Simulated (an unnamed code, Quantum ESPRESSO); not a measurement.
# STM maps of antimonene, 1 layer, part 4 of 4

What would a tunnelling microscope show on antimonene, 1 layer at either bias?

Quantum ESPRESSO 7.5; plane-wave DFT, LDA, GBRV ultrasoft pseudopotentials; geometry and cross-check by the unnamed code with PAW datasets.

So far. Step 4 (Potential by pp.x): The vacuum is flat to 0.1 meV/Å, so its level is well defined. Inside the slab the curve depends on the local part of the pseudopotentials; only the vacuum level has a meaning of its own.

## 11. Self-consistent run, with degauss = 0.005

How much does a setting matter? One run is repeated with a change.

Level of this step: plane-wave DFT, LDA, GBRV ultrasoft pseudopotentials (Quantum ESPRESSO 7.5).

File scf.w0.in:

```
&control
  prefix = 'scf.w0'
  outdir = './out'
  pseudo_dir = './pseudo'
  calculation = 'scf'
  tprnfor = .true.
/
&system
  ibrav = 0
  nat = 2
  ntyp = 1
  ecutwfc = 40
  ecutrho = 200
  occupations = 'smearing'
  smearing = 'gaussian'
  degauss = 0.005
/
&electrons
  conv_thr = 1e-07
  mixing_beta = 0.4
  electron_maxstep = 120
  mixing_mode = 'local-TF'
/
ATOMIC_SPECIES
  Sb  121.7600  sb_lda_v1.4.uspp.F.UPF
CELL_PARAMETERS angstrom
  4.12000000000468 0.00000000000000 0.00000000000000
  -2.06000000000234 3.56802466359594 0.00000000000000
  0.00000000000000 0.00000000000000 17.65000000000000
ATOMIC_POSITIONS crystal
  Sb  0.666666666667 0.333333333333 0.453673291709
  Sb  0.333333333333 0.666666666667 0.546326708291
K_POINTS automatic
  12 12 1 0 0 0
```

Started as:

```sh
$ OMP_NUM_THREADS=1 mpirun -n 2 pw.x -nk 2 -in scf.w0.in > scf.w0.out
```

The log of the run:

```text
[banner, memory and clock lines left out]
Program PWSCF v.7.5 starts
[citation notice left out]

[...]
Message from routine setup:
[...]
bravais-lattice index     =            0
     lattice parameter (alat)  =       7.7857  a.u.
     unit-cell volume          =    1750.9203 (a.u.)^3
     number of atoms/cell      =            2
     number of atomic types    =            1
     number of electrons       =        30.00
     number of Kohn-Sham states=           19
     kinetic-energy cutoff     =      40.0000  Ry
     charge density cutoff     =     200.0000  Ry
     scf convergence threshold =      1.0E-07
     mixing beta               =       0.4000
     number of iterations used =            8  local-TF  mixing
     Exchange-correlation=  SLA  PZ   NOGX NOGC
                           (   1   1   0   0   0   0   0)

[...]
PseudoPot. # 1 for Sb read from file:
     ./pseudo/sb_lda_v1.4.uspp.F.UPF
     Pseudo is Ultrasoft + core correction, Zval = 15.0
     Generated by new atomic code, or converted to UPF format
     Using radial grid of  891 points,  6 beta functions with:
                l(1) =   0
                l(2) =   0
                l(3) =   1
                l(4) =   1
                l(5) =   2
                l(6) =   2
     Q(r) pseudized with  8 coefficients,  rinner =    1.350   1.350   1.350
                                                       1.350   1.350

     atomic species   valence    mass     pseudopotential
     Sb               15.00   121.76000     Sb( 1.00)

     12 Sym. Ops., with inversion, found

[...]
number of k points=    19  Gaussian smearing, width (Ry)=  0.0050
[...]
Dense  grid:    83725 G-vectors     FFT dimensions: (  36,  36, 160)

     Smooth grid:    59931 G-vectors     FFT dimensions: (  32,  32, 135)

     Initial potential from superposition of free atoms

     starting charge      28.0000, renormalised to      30.0000

     negative rho (up, down):  6.059E-04 0.000E+00
     Starting wfcs are   18 randomized atomic wfcs +    1 random wfcs

     Self-consistent Calculation

     iteration #  1     ecut=    40.00 Ry     beta= 0.40
     Davidson diagonalization with overlap
     ethr =  1.00E-02,  avg # of iterations =  8.3

     negative rho (up, down):  2.447E-02 0.000E+00

     total energy              =    -369.57469291 Ry
     estimated scf accuracy    <       2.28956990 Ry

     iteration #  2     ecut=    40.00 Ry     beta= 0.40
[...]
negative rho (up, down):  9.202E-02 0.000E+00

[...]
total energy              =    -368.89053051 Ry
     estimated scf accuracy    <       1.17378947 Ry

     iteration #  3     ecut=    40.00 Ry     beta= 0.40
[...]
negative rho (up, down):  9.891E-02 0.000E+00

[...]
total energy              =    -369.10928352 Ry
     estimated scf accuracy    <       0.05453004 Ry

     iteration #  4     ecut=    40.00 Ry     beta= 0.40
[...]
negative rho (up, down):  9.424E-02 0.000E+00

[...]
total energy              =    -369.10875766 Ry
     estimated scf accuracy    <       0.01685803 Ry

     iteration #  5     ecut=    40.00 Ry     beta= 0.40
[...]
negative rho (up, down):  5.849E-02 0.000E+00

[...]
total energy              =    -369.10182572 Ry
     estimated scf accuracy    <       0.01041991 Ry

     iteration #  6     ecut=    40.00 Ry     beta= 0.40
[...]
negative rho (up, down):  4.419E-02 0.000E+00

[...]
total energy              =    -369.10090580 Ry
     estimated scf accuracy    <       0.00404905 Ry

[...]
iteration #  9     ecut=    40.00 Ry     beta= 0.40
[...]
negative rho (up, down):  8.135E-04 0.000E+00

[...]
total energy              =    -369.09862686 Ry
     estimated scf accuracy    <       0.00023452 Ry

     iteration # 10     ecut=    40.00 Ry     beta= 0.40
[...]
negative rho (up, down):  5.947E-04 0.000E+00

[...]
total energy              =    -369.09867331 Ry
     estimated scf accuracy    <       0.00000205 Ry

     iteration # 11     ecut=    40.00 Ry     beta= 0.40
[...]
negative rho (up, down):  3.068E-04 0.000E+00

[...]
total energy              =    -369.09867321 Ry
     estimated scf accuracy    <       0.00000377 Ry

     iteration # 12     ecut=    40.00 Ry     beta= 0.40
[...]
negative rho (up, down):  2.730E-04 0.000E+00

[...]
End of self-consistent calculation

          k = 0.0000 0.0000 0.0000 (  7477 PWs)   bands (ev):

   -30.1928 -30.1928 -30.1177 -30.1177 -30.0782 -30.0109 -30.0109 -29.9788
   -29.9328 -29.9328 -13.0705  -8.1489  -2.3422  -1.7533  -1.7533  -0.2833
     1.0173   2.7568   2.8446

          k = 0.0000 0.0962 0.0000 (  7485 PWs)   bands (ev):

   -30.1924 -30.1892 -30.1172 -30.1154 -30.0772 -30.0125 -30.0111 -29.9797
   -29.9369 -29.9330 -12.9971  -8.1484  -2.4842  -2.3099  -1.9209   0.2400
     0.9040   1.1772   2.9283

[...]
the Fermi energy is    -1.2830 ev

!    total energy              =    -369.09867387 Ry
     estimated scf accuracy    <       0.00000007 Ry
     smearing contrib. (-TS)   =      -0.00000000 Ry
     internal energy E=F+TS    =    -369.09867387 Ry

     The total energy is F=E-TS. E is the sum of the following terms:
     one-electron contribution =    -965.03859968 Ry
     hartree contribution      =     487.02657612 Ry
     xc contribution           =     -86.66029550 Ry
     ewald contribution        =     195.57364518 Ry

     convergence has been achieved in  12 iterations

     negative rho (up, down):  2.730E-04 0.000E+00

     Forces acting on atoms (cartesian axes, Ry/au):

     atom    1 type  1   force =     0.00000000    0.00000000    0.01708626
     atom    2 type  1   force =    -0.00000000   -0.00000000   -0.01708626

     Total force =     0.024164     Total SCF correction =     0.000938

[...]
```

Hardware: 2 MPI ranks of Arm Neoverse V2, shared host.

Beside the run it was changed from:

```csv
quantity,this run,unchanged run,difference
free energy (eV),-5021.843,-5021.843,0
SCF iterations,12,12,
```

The free energy moves by +0 meV an atom.

## 12. What came out

| Property | Result |
| --- | --- |
| corrugation, -1 to 0 eV, current set at 2.5 Å | 0.44 Å |
| corrugation, -1 to 0 eV, current set at 3.5 Å | 0.12 Å |
| corrugation, 0 to 1 eV, current set at 2.5 Å | 0.27 Å |
| corrugation, 0 to 1 eV, current set at 3.5 Å | 0.11 Å |
| corrugation, 0 to 2.2 eV, current set at 2.5 Å | 0.24 Å |
| corrugation, 0 to 2.2 eV, current set at 3.5 Å | 0.07 Å |

In words: The largest range of heights, 0.44 Å, belongs to the window -1 to 0 eV. For filled states (-1 to 0 eV) the brightest point lies 1.0 Å, in the plane, from a top Sb atom, and the map's contrast (largest over least) is 2.6. For empty states (0 to 1 eV) the brightest point lies 0.0 Å, in the plane, from a top Sb atom, and the map's contrast (largest over least) is 1.6. A free electron at the Fermi level would decay with κ = 0.512 √4.48 = 1.08 1/Å; the first window decays with 1.21 1/Å, as deeper states and momentum along the surface both add to κ. Corrugations from the two codes differ by at most 0.09 Å. The unnamed code ran under PBE. The images are Tersoff-Hamann maps for an s-wave tip at heights below those of a real microscope, with no tip-induced band bending. The Fermi level lies inside the gap, where the smearing puts it; windows count from there. Spin-orbit coupling is left out; depending on the atoms that carry the levels of interest, it can split and shift them by tens to hundreds of meV.

[Logs are printed without paths, hosts, clocks, repeated set-up lines and the standing remarks that a program may print on its own settings, such as how far it seeks lower states.]

[Hosts, paths, dates, database ids (printed as entryN), source tags and the programs' standing remarks are cut or masked in the printed files.]

[Maps of the electrostatic potential energy from the unnamed code leave out the sawtooth potential of an applied field or a dipole correction, so their vacuum need not be flat; planar profiles and work functions include it.]
